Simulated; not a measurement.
# ZrN(001) slab, 2 layers: phonon inputs changed

Wanted: the effect of changed and faulty phonon settings on ZrN(001) slab, 2 layers.

Main program and level: unnamed code; DFT PBEsol, scalar-relativistic, plane waves, PAW.

## (1) The structure

The cell holds 4 atoms: 2 N and 2 Zr. Its edges and angles: a = 3.137 Å, b = 3.137 Å, c = 28.380 Å, α = 90.0°, β = 90.0°, γ = 90.0°. Vacuum lies along c.

## (2) Modes at Γ

The cell comes from relaxations at this level that are not shown. The zone centre comes first: it holds the modes that light can see, as far as symmetry allows. No field response is asked, since the mesh shows no gap.

input.yaml reads:

```yaml
crystal:
  lattice:
    - [2.2180179138, 2.2180179138, 0.0]
    - [-2.2180179138, 2.2180179138, 0.0]
    - [0.0, 0.0, 28.38002776]
  atoms:
    - { symbol: "N", position: [0.5, 0.5, 0.2266972644] }
    - { symbol: "N", position: [0.0, 0.0, 0.3120618985] }
    - { symbol: Zr, position: [0.0, 0.0, 0.2318475232] }
    - { symbol: Zr, position: [0.5, 0.5, 0.3069116397] }
  periodic: [true, true, false]
kpoints:
  mp_grid: { grid: [12, 12, 1] }
hamiltonian:
  xc: pbesol
scf:
  occupations: { method: methfessel_paxton, width: 0.15 }
output:
  eigenvalues: true
phonons:
  method: dfpt
```

Command:

```
> dft run input.yaml --threads 8 --pin off --max-ram 14336MiB --backend cpu --events-out ev --progress --plain --runs-dir out
```

Numbers of over 12 decimals in the logs are rounded to 6 here.

What it wrote:

```text
Warning: crystal.symmetry: narrowed to the stabiliser of the run's FFT grids — unitary ops 16 → 8. A phonons.method: dfpt run fills in the rows of the dynamical matrix that it does not solve by its symmetry operations, which is exact only for operations that map its FFT grids onto themselves: filled in by any other, the frequencies could depend on the order in which like atoms are typed, or, by more than the grids' own error, on where the crystal sits among the grids' points. Excluded: 8 operations. The run can therefore solve more perturbations, solve them on more k-points, or both, and cost more. [rest of the remark cut]
Engine: dft, aarch64-unknown-linux-gnu
Pseudopotentials: kind: paw
Pseudopotential: N, paw, valence charge 5, recommended cutoff 420 eV (normal), N.paw
Pseudopotential: Zr, paw, valence charge 12, recommended cutoff 420 eV (normal), Zr.paw
Functional definition: PBEsol
  exchange = pbesol_x
  correlation = pbesol_c
Crystal: 4 atoms, lattice volume = 279.237 Å³
Basis set: ecut = 420 eV, 5479 PW (Γ), exchange–correlation on 48×48×384 points (8 copies of the dense FFT grid, shifted against one another)
Bands: 21, of which v1, the nominal top of the filled ones, is band 17 counted from 1 (16 counted from 0)
Symmetry: 16 space group operations
k-points: 43 of 144 (irreducible under 2 space group operations, time reversal used)
Non-local potential: N, projectors of the file, l = 0: 2, l = 1: 2, l = 2: 1
Non-local potential: Zr, projectors of the file, l = 0: 3, l = 1: 2, l = 2: 2, l = 3: 2
PAW form: soft (Blöchl's): semilocal exchange-correlation on the pseudo side does not see the compensation charge
PAW frozen core: N, regenerated for the run's functional, and the local potential with it (the file was generated under x = pbe(κ = 0.804, μ = 0.219515), c = pbe(β = 0.066725))
PAW frozen core: Zr, regenerated for the run's functional, and the local potential with it (the file was generated under x = pbe(κ = 0.804, μ = 0.219515), c = pbe(β = 0.066725))
PAW one-centre angular grid: N, 110 points (default); XC on 64 Gauss nodes
PAW one-centre angular grid: Zr, 590 points (default); XC on 64 Gauss nodes
Initial density: superposition of atomic densities (neutral atoms: chi_scale 0, normalization atom), corrected by the library's trained network
Initial wavefunctions: pseudopotential atomic-orbital guess
Functional: x = pbesol(κ = 0.804, μ = 0.123457), c = pbesol(β = 0.046)
SCF iter   1: F=—  HF=-9019.948319 eV  |F-HF|=—  |Δ(HF+E_count)|=         —  Δρ=3.85e-3  dr2=6.24e-2  ethr=1.77e-3  ⟨swp⟩=9.7  Hψ=6589  notcnv=0
preconditioner: auto → LDOS  [insulator: Δε(μ)=0.125 eV  Ē_g=8.195 eV  σ=0.150 eV  W_gap=0.64  n_scr=16 (ndim 8)  ℏωp=9.4 eV  f_vac=0.761  D(μ)=1.44/eV (n_scr^D=8)  ε∞_Penn≈2.3  β→1.0]
SCF iter   2: F=—  HF=-9019.944783 eV  |F-HF|=—  |Δ(HF+E_count)|=   3.54e-3  S|Δr|=    0.00e0  Δρ=3.08e-3  dr2=2.84e-2  ethr=1.84e-4  ⟨swp⟩=3.1  Hψ=2277  notcnv=0  defer=5
SCF iter   3: F=—  HF=-9019.939509 eV  |F-HF|=—  |Δ(HF+E_count)|=   5.27e-3  S|Δr|=    0.00e0  Δρ=6.11e-4  dr2=2.56e-3  ethr=8.34e-5  ⟨swp⟩=2.4  Hψ=1435  notcnv=0  defer=5
SCF iter   4: F=—  HF=-9019.939479 eV  |F-HF|=—  |Δ(HF+E_count)|=   3.03e-5  S|Δr|=    0.00e0  Δρ=2.71e-4  dr2=6.97e-4  ethr=7.53e-6  ⟨swp⟩=3.3  Hψ=1956  notcnv=0  defer=5
SCF iter   5: F=—  HF=-9019.939428 eV  |F-HF|=—  |Δ(HF+E_count)|=   5.16e-5  S|Δr|=    0.00e0  Δρ=1.19e-4  dr2=7.41e-5  ethr=2.05e-6  ⟨swp⟩=3.1  Hψ=1830  notcnv=0  defer=5
SCF iter   6: F=—  HF=-9019.939419 eV  |F-HF|=—  |Δ(HF+E_count)|=   8.98e-6  S|Δr|=    0.00e0  Δρ=2.63e-5  dr2=6.49e-6  ethr=2.18e-7  ⟨swp⟩=3.1  Hψ=1926  notcnv=0  defer=5
SCF iter   7: F=—  HF=-9019.939421 eV  |F-HF|=—  |Δ(HF+E_count)|=   2.22e-6  S|Δr|=    0.00e0  Δρ=9.32e-6  dr2=4.19e-7  ethr=1.91e-8  ⟨swp⟩=3.3  Hψ=1869  notcnv=0  defer=5
SCF iter   8: F=—  HF=-9019.939570 eV  |F-HF|=—  |Δ(HF+E_count)|=   1.50e-4  S|Δr|=    0.00e0  Δρ=1.51e-6  dr2=8.88e-9  ethr=1.23e-9  ⟨swp⟩=3.5  Hψ=1958  notcnv=0  defer=2
SCF iter   9: F=—  HF=-9019.939570 eV  |F-HF|=—  |Δ(HF+E_count)|=   1.70e-8  S|Δr|=    0.00e0  Δρ=3.85e-7  dr2=5.12e-10  ethr=2.61e-11  ⟨swp⟩=3.7  Hψ=2281  notcnv=0  defer=2
SCF iter  10: F=—  HF=-9019.939570 eV  |F-HF|=—  |Δ(HF+E_count)|=   1.01e-9  S|Δr|=    0.00e0  Δρ=9.35e-8  dr2=4.28e-11  ethr=1.51e-12  ⟨swp⟩=3.5  Hψ=2186  notcnv=0  defer=2
SCF iter  11: F=-9019.939570 eV  HF=-9019.939570 eV  |F-HF|=3.82e-11  |Δ(HF+E_count)|=  1.46e-10  S|Δr|=    0.00e0  Δρ=2.17e-8  dr2=2.11e-12  ethr=1.00e-12  ⟨swp⟩=15.0  Hψ=7381  notcnv=0
SCF 1 converged in 11 iterations: F = -9019.939570 eV  dr2 = 2.11e-12
  greatest PAW one-centre occupation: 0.996 electrons in one spin orbital (limit 2), on the Zr atom at site 3 (counted from 0), in its partial waves of l = 0
DFPT response loops at Γ: preconditioner auto → none (partly filled bands, converged f_vac=0.766); β = 0.50; Broyden in place of MSR1
SCF converged after 11 iterations
Stability not checked: this state was not tested for a lower state beside it, because cold or Methfessel-Paxton smearing, or corrected tetrahedra, fill the levels in a way that the test cannot read (fill_not_monotonic; see scf.lower_state_search)
Free energy (F): -9019.939570 eV
Harris-Foulkes:  -9019.939570 eV  (|F-HF|=3.82e-11)
Internal energy: -9019.939835 eV  (E = F + TS)
E sigma→0 (E₀):  -9019.939636 eV
Entropy (-TS):   0.000264 eV (0.066 meV/atom)
Fermi energy:    -2.628015 eV
--- Per-component energies (eV) ---
  E_band       = -727.327421
  E_kinetic    = 933.644344
  E_local      = -62028.852364  (includes V_loc(G=0)·N_el)
  E_nonlocal   = 251.208065
  E_hartree    = 30426.789078
  E_xc         = -443.422422
  E_vxc        = -537.252387  (∫ρ·V_xc dr)
  E_paw        = -6043.827168  (= ΣΔE_a)
  E_vpaw       = -199.653595  (= ΣTr[D̂ρ^β])
  E_aug_tail   = 0.000226  (compensation charges beyond the density's cutoff)
  E_ewald      = 27884.132768
  E_core_change = 0.387639  (= ΣΔE_core)
  E_smearing   = 0.000264  (= −TS)
  E_closure    = 0.000000  (closes the sum)
  Σ components = -9019.939570   (vs F -9019.939570, Δ=0.00e0)
--- Band table (eV; the first three rows and the last of 43) ---
  k-point 0: bands = [... 13 lower, -5.0408, -5.0408, -4.9715, -4.9715, -3.6654, -2.8843, -1.6573, -1.6573]
  k-point 1: bands = [... 13 lower, -5.5324, -5.3796, -5.2719, -4.5537, -3.2377, -2.8059, -1.7213, -1.5945]
  k-point 2: bands = [... 13 lower, -6.3290, -6.1023, -5.9520, -3.7724, -2.5759, -2.4052, -1.7685, -1.4086]
  k-point 42: bands = [... 13 lower, -6.0230, -5.9974, -5.9974, -4.6601, -4.6601, 0.3052, 0.3052, 0.8450]
--- Phonons (Γ-DFPT): 8 representative perturbations + reference, on 43 of 144 k-points (Σ response iterations 41) ---
  ASR residual: 1.623e-5 → 0.000e0 eV/Å²; symmetrization residual: 3.496e-6 eV/Å²
  The last average, over the group as it would stand without the narrowing to the FFT grids, took up to 2.647e-6 eV/Å² of the zone centre's force constants
  ASR residual per site (eV/Å²): 8.58e-6 9.59e-6 1.62e-5 1.05e-5
  Γ frequencies (cm⁻¹): 0.00 0.00 0.00 154.91 154.91 208.97 364.56 464.30 498.03 498.03 529.60 529.60
  non-analytic LO–TO correction: not included (Born effective charges unavailable; polar crystals: no LO–TO splitting at Γ)
```

Elapsed: 42 s, on 8 threads of Arm Neoverse V1, shared host; peak memory 1.4 GiB.

Reading the cycles: dr2 is the Hartree energy of the density residual (eV), the measure of convergence; HF is the Harris–Foulkes estimate of the energy, which meets the free energy F at convergence.

This step gave:

```yaml
gap_on_the_k_mesh: 0 eV
sum_rule_residual_before_enforcement: 1.62e-5 eV/Å²
point_group: 4/mmm
area_per_atom: 2.46 Å²
highest_optical_mode_at_the_zone_centre_no_lo_to_term: 529.6 cm⁻¹
lowest_optical_zone_centre_mode: 154.9 cm⁻¹
```

Patterns of degenerate modes are one choice out of their space. The modes at Γ (shares of kinetic energy by element, %):

```csv
mode,frequency (cm⁻¹),symmetry,N %,Zr %
1,0.0,acoustic,13,87
2,0.0,acoustic,13,87
3,0.0,acoustic,13,87
4,154.9,Eg,10,90
5,154.9,Eg,10,90
6,209.0,A1g,3,97
7,364.6,A1g,97,3
8,464.3,A2u,87,13
9,498.0,Eg,90,10
10,498.0,Eg,90,10
11,529.6,Eu,87,13
12,529.6,Eu,87,13
```

Displacements in mode 5 (154.9 cm⁻¹), the largest set to 1:
```
N1   0.00  0.85  0.00
N2   0.00 -0.85  0.00
Zr3  0.00  1.00  0.00
Zr4  0.00 -1.00  0.00
```

Displacements in mode 11 (529.6 cm⁻¹), the largest set to 1:
```
N1   0.00  1.00  0.00
N2   0.00  1.00  0.00
Zr3  0.00 -0.15  0.00
Zr4  0.00 -0.15  0.00
```

Before it was imposed, the acoustic sum rule was missed by 1.6e-5 eV/Å². Small misses are needed for a sound result but don't prove that mesh and cutoff are converged. The lowest optical mode is real, 155 cm⁻¹.

## (3) The dispersion

Stability and thermal properties need the whole zone. Linear response on a 4×4×1 q mesh gives force constants as far as a supercell of that size would.

Changes to input.yaml since step 2:

```diff
@@ -21 +21,6 @@
   method: dfpt
+  qmesh: [4, 4, 1]
+  temperatures: { t_max: 1000, t_step: 50 }
+  qpath:
+    path: [[0.0, 0.0, 0.0], [0.0, 0.5, 0.0], [0.5, 0.5, 0.0], [0.0, 0.0, 0.0]]
+    npoints: 10
```

What it wrote:

```text
[...]
Crystal: 4 atoms, lattice volume = 279.237 Å³
Basis set: ecut = 420 eV, 5479 PW (Γ), exchange–correlation on 48×48×384 points (8 copies of the dense FFT grid, shifted against one another)
Bands: 21, of which v1, the nominal top of the filled ones, is band 17 counted from 1 (16 counted from 0)
Symmetry: 16 space group operations
k-points: 28 of 144 (irreducible under 8 space group operations)
[...]
SCF iter   1: F=—  HF=-9019.948386 eV  |F-HF|=—  |Δ(HF+E_count)|=         —  Δρ=3.86e-3  dr2=6.26e-2  ethr=1.77e-3  ⟨swp⟩=9.6  Hψ=4320  notcnv=0
[...]
SCF iter  11: F=-9019.939570 eV  HF=-9019.939570 eV  |F-HF|=0.00e0  |Δ(HF+E_count)|=  3.82e-11  S|Δr|=    0.00e0  Δρ=2.08e-8  dr2=1.11e-12  ethr=1.00e-12  ⟨swp⟩=15.0  Hψ=4827  notcnv=0
SCF 1 converged in 11 iterations: F = -9019.939570 eV  dr2 = 1.11e-12
[...]
phonons: the bands overlap, so this run is a metal and interpolates without the dipole-dipole term. If the crystal is really an insulator or semiconductor, its LO-TO splitting is missing
NSCF: frozen V_eff on 28 k-points
WARN: eigensolver did not converge in 5 slots of this pass, the one above among them; of largest residual over every band (k=5): 1 band(s) unlocked (lowest unlocked band 20, counted from 0; max residual 1.12e-3 eV among the unlocked bands, 1.12e-3 eV over every band); of lowest unlocked band (k=5): band 20
[...]
DFPT response loops at q = (0, 0, 0) (fractional): preconditioner auto → none (partly filled bands, converged f_vac=0.766); β = 0.50; Broyden in place of MSR1
[...]
SCF converged after 11 iterations
[...]
Free energy (F): -9019.939570 eV
[...]
Internal energy: -9019.939835 eV  (E = F + TS)
E sigma→0 (E₀):  -9019.939636 eV
Entropy (-TS):   0.000264 eV (0.066 meV/atom)
Fermi energy:    -2.628015 eV
[...]
--- Band table (eV; the first three rows and the last of 28) ---
  k-point 0: bands = [... 13 lower, -5.0408, -5.0408, -4.9715, -4.9715, -3.6654, -2.8843, -1.6573, -1.6573]
  k-point 1: bands = [... 13 lower, -5.5324, -5.3796, -5.2719, -4.5537, -3.2377, -2.8059, -1.7213, -1.5945]
  k-point 2: bands = [... 13 lower, -6.3290, -6.1023, -5.9520, -3.7724, -2.5759, -2.4052, -1.7685, -1.4086]
  k-point 27: bands = [... 13 lower, -6.0230, -5.9974, -5.9974, -4.6601, -4.6601, 0.3052, 0.3052, 0.8450]
--- Phonons (Γ-DFPT): 8 representative perturbations + reference (Σ response iterations 39) ---
  ASR residual: 3.599e-5 → 0.000e0 eV/Å²; symmetrization residual: 1.774e-6 eV/Å²
[...]
ASR residual per site (eV/Å²): 1.95e-5 2.22e-5 3.60e-5 3.07e-5
[...]
--- Phonons (arbitrary-q DFPT): 6 irreducible q on the 4×4×1 mesh ---
  q = [0.0000, 0.0000, 0.0000] (star 1, of the zone-centre solve; hermiticity 2.53e-7, symmetrization 4.07e-14, taken by the last average 1.69e-7): -0.00 -0.00 0.00 154.91 154.91 208.97 364.56 464.30 498.03 498.03 529.60 529.60
  q = [0.0000, 0.2500, 0.0000] (star 4, 8 solved perturbations in 912 linear systems a pass and spin channel, the states on 144 of 144 k-point pairs; hermiticity 2.60e-7, symmetrization 6.22e-11, taken by the last average 1.02e-6): 74.20 130.71 170.34 177.29 188.32 232.19 355.32 434.17 524.58 530.55 536.33 546.17
[...]
q = [0.2500, 0.2500, 0.0000] (star 4, 12 solved perturbations on 78 of 144 k-point pairs; hermiticity 2.48e-7, symmetrization 1.37e-10, taken by the last average 2.02e-7): 110.36 169.06 171.02 194.33 208.22 210.01 353.08 416.41 486.94 498.56 540.29 563.46
[...]
sum rule: each row above includes the acoustic sum rule's correction from the zone centre's row sums; it moved no ω² by more than (0.66 cm⁻¹)²
  mesh force constants: q→R imaginary residual 1.74e-18; ASR residual 3.599e-5 → 0.000e0 eV/Å²; symmetrization residual 3.553e-15 eV/Å²
  interpolated dispersion: 31 rows × 12 modes
  density of states and harmonic sums: on the 20×20×1 q-mesh, interpolated from the force constants of a 4×4×1 supercell (no non-analytic term)
  largest difference from the sums on the solved wave vectors: F 2.40e-2 eV, S 3.17e-5 and C_V 7.75e-6 eV/K
  zero-point energy: 0.246723 eV/cell   skipped modes (ω ≤ 0): 10, of them read as no rigid motion or as one in doubt: 7 (9.000e-2 modes/cell left out, lowest -31.32 cm⁻¹)   left out of the sums: 8.13e-3 of the cell's modes: C_V's classical limit lies that fraction below 3 k_B per atom; for a crystal, a wire or a layer, F and S can be off by more, and a phonons.interpolated_qmesh denser along its periods is the remedy for the sampling
```

Wall time 6.3 min (8 threads); peak memory 2.3 GiB; 48 min of CPU time.

This step gave:

```
sum-rule residual before enforcement                    : 3.60e-5 eV/Å²
lowest frequency on the path                            : -31.32 cm⁻¹
highest frequency on the path or at a solved wavevector : 576.3 cm⁻¹
lowest mode on the q mesh (acoustic modes at Γ apart)   : 74.2 cm⁻¹
```

Frequencies (cm⁻¹) solved at each irreducible wavevector; negative means imaginary. Frequencies by wavevector, by row:

```csv
q in reciprocal lattice units,star,mode 1,mode 2,mode 3,mode 4,mode 10,mode 11,mode 12
0 0 0,1,0,0,0,154.9,498,529.6,529.6
0 0.25 0,4,74.2,130.7,170.3,177.3,530.5,536.3,546.2
0 -0.5 0,2,144.1,144.1,168,168,531.4,576.3,576.3
0.25 0.25 0,4,110.4,169.1,171,194.3,498.6,540.3,563.5
0.25 -0.5 0,4,176.6,176.6,203.9,203.9,529.9,553.8,553.8
-0.5 -0.5 0,1,193.7,193.7,234.9,234.9,501.2,517.1,517.1
```

Symmetry leaves 6 wavevectors to solve. The lowest mode among them, the acoustic zeros apart, lies at q = (0, 0.25, 0) and is real, 74.2 cm⁻¹. Between them the interpolated path dips to 31i cm⁻¹.

(Part 1 of 2 ends here.)

[Logs are printed without paths, hosts, clocks, repeated set-up lines and the standing remarks that a program may print on its own settings, such as how far it seeks lower states.]

[Hosts, paths, dates, database ids (printed as entryN), source tags and the programs' standing remarks are cut or masked in the printed files.]
